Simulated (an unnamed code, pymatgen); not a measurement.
## What does LaTi₂Co₂ look like in a diffractometer?

Space group I4/mmm (no. 139), a = 4.3138 Å, c = 10.2084 Å.

| site | atom | x | y | z |
| --- | --- | --- | --- | --- |
| 2a | La | 0 | 0 | 0 |
| 4d | Co | 1/2 | 0 | 1/4 |
| 4e | Ti | 0 | 0 | 0.3443 |

A made-up structure: cell and coordinates come from a PBE relaxation of a made-up starting structure.

Give the powder pattern for neutrons of λ = 2.0775 Å, 2θ from 0° to 90° (all lines; no thermal factor).

```tsv
2θ (°)	d (Å)	I	hkl
23.485	5.1042	9.5	002
30.308	3.9736	100.0	101
39.819	3.0503	2.7	110
45.760	2.6716	0.7	103
46.746	2.6184	78.2	112
48.035	2.5521	24.6	004
57.579	2.1569	4.5	200
63.044	1.9868	6.6	202
64.104	1.9574	12.7	114
66.456	1.8956	52.5	211
68.510	1.8454	15.5	105
75.256	1.7014	0.4	006
76.479	1.6782	0.7	213
78.182	1.6474	48.2	204
85.856	1.5252	2.7	220
88.706	1.4859	6.2	116
```

The strongest lines are 101 at 30.31°, 112 at 46.75° and 211 at 66.46°. These are simulated lines (pymatgen; kinematic powder neutron diffraction, constant wavelength, bound coherent scattering lengths of natural elements, Lorentz factor 1/(sin² θ cos θ), nuclear scattering alone).

Intensity goes as |F|² × multiplicity × Lorentz factor, with F = Σ b exp(−B s²) × Σ exp 2πi(hx + ky + lz) over the elements, s = sin θ/λ (b in fm):

| hkl | s (Å⁻¹) | La: b·T × phase sum | Co: b·T × phase sum | Ti: b·T × phase sum | abs F | m | L | I |
| --- | --- | --- | --- | --- | --- | --- | --- | --- |
| 101 | 0.126 | 8.24 × (2.00) | 2.49 × (0.00) | -3.44 × (-2.23) | 24.2 | 8 | 15.2 | 100.0 |
| 200 | 0.232 | 8.24 × (2.00) | 2.49 × (4.00) | -3.44 × (4.00) | 12.7 | 4 | 4.9 | 4.5 |
| 213 | 0.298 | 8.24 × (2.00) | 2.49 × (0.00) | -3.44 × (3.92) | 3.0 | 16 | 3.3 | 0.7 |

For 101, |F| is 60 % of what all atoms in phase would give; for 213 it is 8 %.

What the underlying runs cost (LaTi2Co2), all on 4 threads of Arm Neoverse V2, shared host:

| program | run | level | atoms | k-mesh | cutoff | wall time |
| --- | --- | --- | --- | --- | --- | --- |
| pymatgen | neutron powder pattern | – | – | – | – | 1.1 s |
| unnamed code | cell relaxation | PBE, spin-polarised | 5 | 9×9×9 | 420 eV | 2.6 min |

[Logs are printed without paths, hosts, clocks, repeated set-up lines and the standing remarks that a program may print on its own settings, such as how far it seeks lower states.]

[A formula made up here can match a known compound.]
